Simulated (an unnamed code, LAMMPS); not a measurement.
# Glassy 74SiO2-15ZnO-11Na2O (mol %) (77 atoms) in motion, part 2 of 2

Wanted: a short trajectory of glassy 74SiO2-15ZnO-11Na2O (mol %) (77 atoms) with its pair distributions.

unnamed code; Kohn-Sham DFT, PBE, PAW (set soft_2), plane waves.

The cell: 20 Si, 4 Zn, 6 Na and 47 O. The quench rate of 50 K/ps is many orders above laboratory rates. The network of bonds at the start is that of the classical potential that made the cell. Sampling is at Γ alone, for a cell whose shortest periodic width is 10 Å.

So far. Step 3 (Dynamics at 900 K): Mean square displacement from the first frame to the last: Si 0.054 Å², Zn 0.17 Å², Na 0.80 Å², O 0.11 Å².

## Step 3: Dynamics at 900 K (continued)

Table of mean square displacement by time lag:

```
time lag (fs)  Na (Å²)   O (Å²)  Si (Å²)  Zn (Å²)
          1.0   1.0e-4   1.2e-4   6.6e-5   4.1e-5
          7.0  0.00484  0.00557  0.00298  0.00195
         13.0   0.0162   0.0169  0.00870  0.00657
         19.0   0.0334   0.0305   0.0149   0.0136
         25.0   0.0555   0.0445   0.0202   0.0227
         32.0   0.0861   0.0610   0.0249   0.0356
         38.0    0.115   0.0751   0.0283   0.0482
         44.0    0.147   0.0881   0.0312   0.0620
         50.0    0.179   0.0989   0.0337   0.0768
         56.0    0.211    0.107   0.0357   0.0922
         63.0    0.248    0.115   0.0375    0.111
         69.0    0.280    0.120   0.0389    0.127
         75.0    0.310    0.125   0.0403    0.144
         81.0    0.340    0.128   0.0416    0.160
         87.0    0.369    0.131   0.0430    0.177
         94.0    0.400    0.134   0.0448    0.195
        100.0    0.425    0.136   0.0464    0.210
        106.0    0.448    0.138   0.0478    0.225
        112.0    0.468    0.140   0.0488    0.238
        118.0    0.484    0.141   0.0496    0.250
        125.0    0.499    0.142   0.0505    0.264
        131.0    0.509    0.143   0.0514    0.274
        137.0    0.517    0.144   0.0522    0.283
        143.0    0.523    0.145   0.0528    0.292
        150.0    0.529    0.146   0.0535    0.300
```

Over the second half of 299 fs the temperature averages 847 K with swings of 64 K r.m.s. From first frame to last Na has the largest mean square displacement, 0.80 Å² at the end; the farthest move is 1.83 Å. The run spans 0.30 ps, too short for its means to be equilibrium values.

## Step 4: Structure statistics late in the run

The g(r) is a mean over the second half.

Density 2.71 g/cm³, 13.62 Å³ an atom.

Mean of 14 frames. Pair distribution functions g(r), in bins of 0.2 Å:

```
r (Å)  total   O-O  O-Si  O-Na  O-Zn  Si-Si  Si-Na
 1.50   0.99  0.00  3.11  0.00  0.00   0.00   0.00
 1.70   3.13  0.00  9.79  0.00  0.41   0.00   0.00
 1.90   0.42  0.00  0.23  0.05  5.37   0.00   0.00
 2.10   0.20  0.00  0.00  0.96  1.62   0.00   0.00
 2.30   0.26  0.09  0.00  1.85  0.69   0.00   0.00
 2.50   0.90  1.93  0.00  1.56  0.17   0.00   0.12
 2.70   1.60  3.67  0.04  1.54  0.52   0.10   0.27
 2.90   0.96  1.39  0.18  1.21  0.24   1.94   1.09
 3.10   0.92  0.74  0.29  1.33  0.52   3.53   1.90
 3.30   0.74  0.55  0.48  0.72  0.82   1.71   1.77
 3.50   0.87  0.60  1.01  0.63  0.93   0.11   2.49
 3.70   0.87  0.64  1.23  0.82  0.68   0.05   1.35
 3.90   1.03  0.67  1.71  0.84  0.90   0.47   0.84
 4.10   1.30  0.85  2.20  0.93  1.53   0.70   0.75
 4.30   1.19  0.91  1.50  1.03  1.96   0.89   0.84
 4.50   1.01  1.00  0.87  1.16  1.24   1.53   0.57
 4.70   0.99  1.19  0.66  1.08  1.29   1.27   0.68
 4.90   1.09  1.34  0.89  1.13  0.85   1.42   0.64
```

## Step 5: Single point at the last frame

The last frame is solved once more, with the analyses that the dynamics left out.

input.yaml reads:

```yaml
crystal:
  lattice:
    - [10.16074, 0.0, 0.0]
    - [0.0, 10.16074, 0.0]
    - [0.0, 0.0, 10.16074]
  atoms:
    - { symbol: Si, position: [0.80745, 0.28161, 0.1201] }
    - { symbol: Si, position: [0.80052, 0.95408, 0.41984] }
    - { symbol: Si, position: [0.03332, 0.19512, 0.70088] }
    - { symbol: Si, position: [0.36268, 0.53376, 0.09812] }
    - { symbol: Si, position: [0.15303, 0.68496, 0.91221] }
    - { symbol: Si, position: [0.82278, 0.69891, 0.28919] }
    - { symbol: Si, position: [0.50711, 0.39339, 0.87744] }
    - { symbol: Si, position: [0.10051, 0.6906, 0.44767] }
    - { symbol: Si, position: [0.35313, 0.75683, 0.29726] }
    - { symbol: Si, position: [0.74969, 0.21897, 0.84272] }
    - { symbol: Si, position: [0.97633, 0.88924, 0.6346] }
    - { symbol: Si, position: [0.4455, 0.48726, 0.59189] }
    - { symbol: Si, position: [0.23969, 0.22327, 0.92835] }
    - { symbol: Si, position: [0.79185, 0.71999, 0.77677] }
    - { symbol: Si, position: [0.18445, 0.94238, 0.08048] }
    - { symbol: Si, position: [0.73274, 0.52066, 0.52242] }
    - { symbol: Si, position: [0.58069, 0.97855, 0.81455] }
    - { symbol: Si, position: [0.02314, 0.09265, 0.26345] }
    - { symbol: Si, position: [0.01276, 0.42628, 0.48502] }
    - { symbol: Si, position: [0.88305, 0.57239, 0.01391] }
    - { symbol: Zn, position: [0.29934, 0.30029, 0.35154] }
    - { symbol: Zn, position: [0.59769, 0.22798, 0.39858] }
    - { symbol: Zn, position: [0.10753, 0.34929, 0.17609] }
    - { symbol: Zn, position: [0.36711, 0.74235, 0.71302] }
    - { symbol: Na, position: [0.48978, 0.18527, 0.05977] }
    - { symbol: Na, position: [0.26937, 0.02588, 0.51299] }
    - { symbol: Na, position: [0.53931, 0.99425, 0.27998] }
    - { symbol: Na, position: [0.58095, 0.81761, 0.53914] }
    - { symbol: Na, position: [0.59973, 0.77466, 0.02736] }
    - { symbol: Na, position: [0.54042, 0.47195, 0.26909] }
    - { symbol: O, position: [0.09374, 0.82207, 0.53766] }
    - { symbol: O, position: [0.49158, 0.46805, 0.02309] }
    - { symbol: O, position: [0.07116, 0.42302, 0.34185] }
    - { symbol: O, position: [0.53161, 0.98018, 0.96498] }
    - { symbol: O, position: [0.47235, 0.91817, 0.70398] }
    - { symbol: O, position: [0.23335, 0.67469, 0.3607] }
    - { symbol: O, position: [0.9431, 0.2073, 0.17675] }
    - { symbol: O, position: [0.93381, 0.01316, 0.37447] }
    - { symbol: O, position: [0.5953, 0.43185, 0.53235] }
    - { symbol: O, position: [0.69555, 0.84072, 0.81466] }
    - { symbol: O, position: [0.83435, 0.87784, 0.55737] }
    - { symbol: O, position: [0.05902, 0.57141, 0.53874] }
    - { symbol: O, position: [0.39854, 0.28165, 0.87587] }
    - { symbol: O, position: [0.00991, 0.03871, 0.6773] }
    - { symbol: O, position: [0.97395, 0.70986, 0.34336] }
    - { symbol: O, position: [0.83246, 0.65373, 0.14567] }
    - { symbol: O, position: [0.88731, 0.42291, 0.06383] }
    - { symbol: O, position: [0.26086, 0.61342, 0.00922] }
    - { symbol: O, position: [0.77401, 0.60951, 0.90249] }
    - { symbol: O, position: [0.69406, 0.32067, 0.22612] }
    - { symbol: O, position: [0.43153, 0.63906, 0.57594] }
    - { symbol: O, position: [0.94356, 0.77915, 0.74836] }
    - { symbol: O, position: [0.88877, 0.24705, 0.76259] }
    - { symbol: O, position: [0.6504, 0.11231, 0.76169] }
    - { symbol: O, position: [0.04364, 0.2912, 0.56683] }
    - { symbol: O, position: [0.84573, 0.42149, 0.53127] }
    - { symbol: O, position: [0.14617, 0.14316, 0.34592] }
    - { symbol: O, position: [0.72411, 0.62992, 0.6501] }
    - { symbol: O, position: [0.16731, 0.33781, 0.00604] }
    - { symbol: O, position: [0.32306, 0.42354, 0.20851] }
    - { symbol: O, position: [0.16684, 0.20165, 0.7859] }
    - { symbol: O, position: [0.21271, 0.6764, 0.77751] }
    - { symbol: O, position: [0.41776, 0.8662, 0.39459] }
    - { symbol: O, position: [0.05668, 0.98095, 0.16809] }
    - { symbol: O, position: [0.78731, 0.17953, 0.99804] }
    - { symbol: O, position: [0.24863, 0.08459, 0.01004] }
    - { symbol: O, position: [0.47841, 0.49436, 0.75358] }
    - { symbol: O, position: [0.02818, 0.60732, 0.97635] }
    - { symbol: O, position: [0.15964, 0.84623, 0.95789] }
    - { symbol: O, position: [0.69469, 0.07014, 0.4361] }
    - { symbol: O, position: [0.35035, 0.38848, 0.51898] }
    - { symbol: O, position: [0.72934, 0.60243, 0.37649] }
    - { symbol: O, position: [0.43778, 0.65007, 0.19508] }
    - { symbol: O, position: [0.66205, 0.34292, 0.86129] }
    - { symbol: O, position: [0.75086, 0.84786, 0.30118] }
    - { symbol: O, position: [0.28332, 0.87314, 0.18405] }
    - { symbol: O, position: [0.44457, 0.18193, 0.30804] }
kpoints:
  mp_grid: { grid: [1, 1, 1] }
hamiltonian:
  xc: pbe
scf:
  occupations: { method: fixed }
output:
  forces: true
  stress: true
  populations: true
  dos:
    method: { smearing: { sigma: 0.08 } }
    de: 0.1
    projected: { site_lists: { Na: [Na], O: [O], Si: [Si], Zn: [Zn] } }
  eigenvalues: true
  write_density: true
  write_potential: true
  volumetric_format: npy
```

Run with:

```sh
dft run input.yaml --threads 4 --pin off --max-ram 8192MiB --backend cpu --events-out ev --progress --plain --runs-dir out
```

Numbers of over 12 decimals in the logs are rounded to 6 here.

What it wrote:

```text
[...]
Crystal: 77 atoms, lattice volume = 1049.001 Å³
Basis set: ecut = 420 eV, 20377 PW (Γ), exchange–correlation on 144×144×144 points (8 copies of the dense FFT grid, shifted against one another)
Bands: 309, of which v1, the nominal top of the filled ones, is band 232 counted from 1 (231 counted from 0)
Symmetry: 1 space group operations
[...]
k-points: 1
[...]
SCF iter   1: F=—  HF=-61644.678986 eV  |F-HF|=—  |Δ(HF+E_count)|=         —  Δρ=2.46e-3  dr2=7.66e-2  ethr=1.77e-3  ⟨swp⟩=4.0  Hψ=1191  notcnv=0  defer=74
[...]
SCF iter  10: F=-61644.673080 eV  HF=-61644.673080 eV  |F-HF|=6.74e-9  |Δ(HF+E_count)|=   5.24e-8  Δρ=1.59e-6  dr2=2.57e-8  ethr=2.16e-11  ⟨swp⟩=19.0  Hψ=2900  notcnv=0
SCF 1 converged in 10 iterations: F = -61644.673080 eV  dr2 = 2.57e-8
[...]
SCF converged after 10 iterations
Free energy (F): -61644.673080 eV
[...]
Internal energy: -61644.673080 eV  (E = F + TS)
E sigma→0 (E₀):  -61644.673080 eV
Fermi energy:    3.952733 eV
[...]
--- Forces (eV/Å), atoms counted from 1 ---
  atom   1  Si     1.36308719     1.62372173     1.26884298
  atom   2  Si    -1.47384284     1.47891967    -0.81946760
  atom   3  Si    -1.78159957     2.24678071    -0.92923801
  atom   4  Si    -1.20171979    -0.24075083     1.51518292
  atom   5  Si     0.10442237     1.65802617     4.65715968
  atom   6  Si     1.40651748     1.78289619     3.17339750
  atom   7  Si     0.42507266     2.27480208    -1.49835575
  atom   8  Si    -1.20099288     0.64062724    -2.11000373
  atom   9  Si    -0.40702121     3.46754726    -1.41505193
  atom  10  Si     1.78638163    -2.70541426    -0.78283972
  atom  11  Si     0.30184082    -1.32938763    -1.18624138
  atom  12  Si     0.63922544    -1.70322933     0.26593063
  atom  13  Si     0.44098636     0.51611378    -0.61041575
  atom  14  Si    -1.34864182    -0.95448276    -1.15232022
[...]
atom  76  O      0.97258502    -1.22072470     0.45780972
  atom  77  O     -0.02186165     0.60698017     0.20419248
  max |Σ_I F_I| component: 8.34e-5 eV/Å
--- Stress (GPa, compression-positive) ---
        0.668661      -1.187956       0.854963
       -1.187956      -0.063271      -0.190605
        0.854962      -0.190606       0.724252
  P = ⅓ Tr σ = 0.4432 GPa (4.432 kbar)
--- Band table (eV) ---
[...]
--- Löwdin populations: 77 sites ---
  site symbol       q [e]
     0     Si      2.3396
     1     Si      2.3234
     2     Si      2.2207
[...]
76      O      7.2054
  spilling = 0.011287 (of n_electrons = 464.000000)
```

Wall time 12 s (4 threads of Arm Neoverse V2, shared host); peak memory 1.3 GiB; 45 s of CPU time.

Numbers from this run:

```
free energy                                      : -61644.6731 eV
free energy per atom                             : -800.5802 eV/atom
SCF cycles                                       : 10
pressure                                         : 0.4432 GPa
r.m.s. force component                           : 1.271 eV/Å
longest force                                    : 4.945 eV/Å
Fermi energy                                     : 3.953 eV
gap (highest filled to lowest empty level) : 2.675 eV
spilling of the projection                       : 0.01129
```

Length of the force by element:

```
element  coordination  atoms  mean length of the force (eV/Å)  spread  least  most
     Na           all      6                            0.634   0.397  0.071  1.23
      O           all     47                             1.74    1.05  0.252  4.69
     Si           all     20                             2.75    1.01  0.913  4.94
     Zn           all      4                            0.919   0.443  0.407  1.48
```

Löwdin charges by element (they lack the spilled electrons, 0.068 e an atom on average):

```
element  coordination  atoms  mean charge (e)  spread  least    most
     Na           all      6            0.797   0.018  0.782   0.833
      O           all     47           -0.846   0.091  -1.21  -0.760
     Si           all     20             1.72   0.052   1.60    1.79
     Zn           all      4             1.48  0.0147   1.45    1.49
```

Density of states as counts of states in windows of 1 eV (from the Fermi level), total and the larger projections:

```
from (eV)  to (eV)  total   O p  Si p  Zn d   O s
      -18      -17   14.1   0.2   1.7   0.1  11.3
      -17      -16    7.9   0.1   1.0   0.0   6.3
      -16      -15    2.0   0.0   0.0   0.1   1.8
      -15      -11    0.0   0.0   0.0   0.0   0.0
      -11      -10    6.0   3.9   0.3   0.0   0.2
      -10       -9   10.6   7.1   0.7   0.0   0.5
       -9       -8   12.2   8.5   1.3   0.1   0.6
       -8       -7   20.7  15.2   3.6   0.3   0.4
       -7       -6   29.0  19.5   4.3   4.0   0.3
       -6       -5   40.0  16.7   2.1  19.3   1.0
       -5       -4   52.6  37.4   2.6   9.4   1.3
       -4       -3   51.1  43.7   1.8   3.1   1.0
       -3       -2   46.8  42.7   1.1   1.3   0.6
       -2       -1   36.8  33.3   0.8   1.4   0.3
       -1        0   15.8  14.2   0.2   0.7   0.1
        0        1    0.5   0.5   0.0   0.0   0.0
        1        2    0.0   0.0   0.0   0.0   0.0
        2        3    2.0   0.1   0.0   0.0   0.5
        3        4    2.0   0.3   0.1   0.0   0.2
        4        5    9.4   1.3   1.4   0.0   1.3
```

The curve was stored every 0.10 eV, coarse against its broadening of 0.08 eV, so these counts are rough.

With fixed occupations the program's Fermi level is the highest filled level; weight inside the gap is the broadening of levels at its edges.

Between -26 and -18 eV lie 106 more states.

The levels nearest the highest filled one (over half full), pooled over k-points and spins:

```
level less the highest filled one (eV)  occupation
                                -0.729           2
                                -0.630           2
                                -0.605           2
                                -0.509           2
                                -0.281           2
                                     0           2
                                  2.68           0
                                  3.89           0
                                  4.26           0
                                  4.57           0
                                  4.66           0
                                  4.82           0
```

Electrostatic potential energy in the bc plane at fractional x = 0.581, with atoms of Si and Zn and Na and O within 0.2 Å of it. With pseudopotentials it is smooth inside the atoms' cores, unlike the true potential.

Ten even steps from '0' (-37 eV) to '9' (10 eV), each cell a mean:
```
48999989888888999998864579963
68999999886667899999988899974
47899999875346899999999998753
03799999875557899999999998400
02689999988788999999999998400
15768999999999999999999998621
78889999999999999999999999876
99999999999999999999999999999
99999999999999999999998889999
99999999999856889999986437899
99999999998300589999983003899
99999888898300589999984004899
99998644689856899999987667899
99996200379999999999999889999
99985200268999999999999999999
78897422588887789999999999987
15899877899862368999999999862
15899999999850058999999999862
67899999999975578999999999886
88999999999998889999999999988
99999999999999999999988889999
99998888999999999999875688999
99998888999999999998720058999
89998888999999999998710058987
```
Columns run along b (10.2 Å; values clipped at the 3rd and 97th percentile), rows up along c (10.2 Å). Atoms in or near the plane, at fractional coordinates: Si at (0.98, 0.81), Zn at (0.23, 0.40), Na at (0.82, 0.54), Na at (0.77, 0.03), O at (0.43, 0.53).

Valence density in the bc plane at fractional x = 0.581, with atoms of Si and Zn and Na and O within 0.2 Å of it. It is the smooth field of the valence electrons, not physical close to the nuclei.

Ten steps, logarithmic in the rise over the least value, from '0' (0 e/Å³) to '9' (18 e/Å³), each cell a mean:
```
53100000011111110000035421246
43100000122211100000000001245
32100001233321000000000001233
12221001233321100000000011111
12332100122211110000000111210
23343200001111110000000011221
12232100000001110000000001222
00111000000000100000000001111
00000000000111100000000111000
00000000001354310000003663100
00000000013577521000016996100
00000011013577521000016885100
00111244212344310000002442000
01112688421111100000000000000
01112699521000000000000000000
21012465310001100000000000012
74101122110136630000000000036
74100001111147741000000000036
31000000111124420000000000013
00000000000000000000000000000
00000000000000000000000000000
00000000000001100000024310000
11000110000012210000168841111
42100000000112210000279841234
```
Columns run along b (10.2 Å), rows up along c (10.2 Å). Atoms in or near the plane, at fractional coordinates: Si at (0.98, 0.81), Zn at (0.23, 0.40), Na at (0.82, 0.54), Na at (0.77, 0.03), O at (0.43, 0.53).

Mean Löwdin charges: Na +0.80, O -0.85, Si +1.72, Zn +1.48 e (they miss 1.1 % of the electrons, so they add up to more than the cell's charge).

A closer look about Si5, which bears the longest force: 13 atoms, nearest first, numbered in the order of the input, with positions taken from that point.

```
atom      x      y      z  distance (Å)  Löwdin charge (e)     Fx     Fy  Fz (eV/Å)
 Si5   0.00   0.00   0.00          0.00               1.75   0.10   1.66       4.66
 O62   0.61  -0.09  -1.37          1.50              -0.95   0.50  -0.40      -3.95
 O68  -1.27  -0.79   0.65          1.63              -0.78   0.41   0.99      -1.26
 O48   1.10  -0.73   0.99          1.64              -0.79   1.39  -0.65       0.88
 O69   0.07   1.64   0.46          1.70              -0.80  -1.15  -1.13      -0.68
 O52  -2.13   0.96  -1.66          2.87              -0.76  -0.60  -0.51       1.09
Zn24   2.18   0.58  -2.02          3.03               1.49   0.66   1.33      -0.04
Si15   0.32   2.62   1.71          3.14               1.77   1.73   0.56       0.03
Si20  -2.74  -1.14   1.03          3.15               1.77  -1.18  -0.44       1.38
 Si4   2.13  -1.54   1.89          3.24               1.65  -1.20  -0.24       1.52
 O76   1.32   1.91   2.76          3.61              -0.81   0.97  -1.22       0.46
 O59   0.15  -3.53   0.95          3.66              -0.93   0.20  -0.25      -0.39
 O49  -3.85  -0.77  -0.10          3.93              -0.77   0.74   1.21      -1.10
```

## Step 6: Summary of results

```yaml
mean_temperature_second_half: 846.6 K
temperature_swing_second_half: 63.65 K
free_energy_per_atom: -800.5802 eV/atom
pressure: 0.4432 GPa
r_m_s_force_component: 1.271 eV/Å
spacing_of_highest_filled_and_lowest_empty_level: 2.675 eV
wall_time_of_the_2_dft_runs: 26 min
```

Over the second half of 299 fs the temperature averages 847 K with swings of 64 K r.m.s. The run spans 0.30 ps, too short for its means to be equilibrium values. Between filled and empty levels lie 2.68 eV (at Γ alone); a semilocal functional tends to put such gaps too low. In a disordered cell it changes from sample to sample, and tail or defect levels can set it.

Caveats: The pressure of a single frame lacks the kinetic term, about 0.86 GPa here.

[Logs are printed without paths, hosts, clocks, repeated set-up lines and the standing remarks that a program may print on its own settings, such as how far it seeks lower states.]

[Hosts, paths, dates, database ids (printed as entryN), source tags and the programs' standing remarks are cut or masked in the printed files.]
